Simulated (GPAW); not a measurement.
# Calculated records

```
Geometry or basis: what sets the conductance of an Ir chain with an Ag atom brid
1.0
     9.00000    0.00000    0.00000
     0.00000    9.00000    0.00000
     0.00000    0.00000   37.00000
Ir Ag
16 1
Direct
  0.50000 0.50000 0.03108
  0.50000 0.50000 0.09324
  0.50000 0.50000 0.15541
  0.50000 0.50000 0.21757
  0.50000 0.50000 0.27973
  0.50000 0.50000 0.34189
  0.50000 0.50000 0.40405
  0.41077 0.50000 0.46550
  0.41077 0.50000 0.53450
  0.50000 0.50000 0.59595
  0.50000 0.50000 0.65811
  0.50000 0.50000 0.72027
  0.50000 0.50000 0.78243
  0.50000 0.50000 0.84459
  0.50000 0.50000 0.90676
  0.50000 0.50000 0.96892
  0.66608 0.50000 0.50000
# method: GPAW LCAO, PAW setups; Landauer transmission from Green's functions with principal layers (ASE), zero bias (and 2 further levels or steps)
# program: GPAW 26.7.0
# settings of one run: DZP basis, PBE, grid spacing 0.2 Å, smearing width 0.1 eV, energies (-2, 2, 0.025) eV, broadening 0.0001 eV, 1×1×2 SCF mesh, 10 k-points along the leads, period 11.5 Å, temperature 300 K, bias (0.1, 0.2, 0.5, 1, 1.5, 2) V
# cost: 7 runs, 70 min in all on 1 thread of Arm Neoverse V1, shared host (the runs of this entry)
# notes: The leads kept an estimated spacing and the cell its length, so the junction may be under some tension or compression. The geometry comes from the orbital basis, which tends to overbind, and kept the symmetry of the start, so a structure of lower symmetry may lie lower. The run had no spin polarisation, so a magnetic state, which chains and small molecules with open shells often have, wasn’t tested. Spin-orbit coupling is left out, which matters for the heavy atoms here. The currents use the zero-bias T(E) throughout, which holds only while the bias is small against the distance to the nearest feature.
# conductance: 3.51 G₀
# transmission at the Fermi level, mean of the spins: 3.52
```

[Logs are printed without paths, hosts, clocks, repeated set-up lines and the standing remarks that a program may print on its own settings, such as how far it seeks lower states.]

[Hosts, paths, dates, database ids (printed as entryN), source tags and the programs' standing remarks are cut or masked in the printed files.]
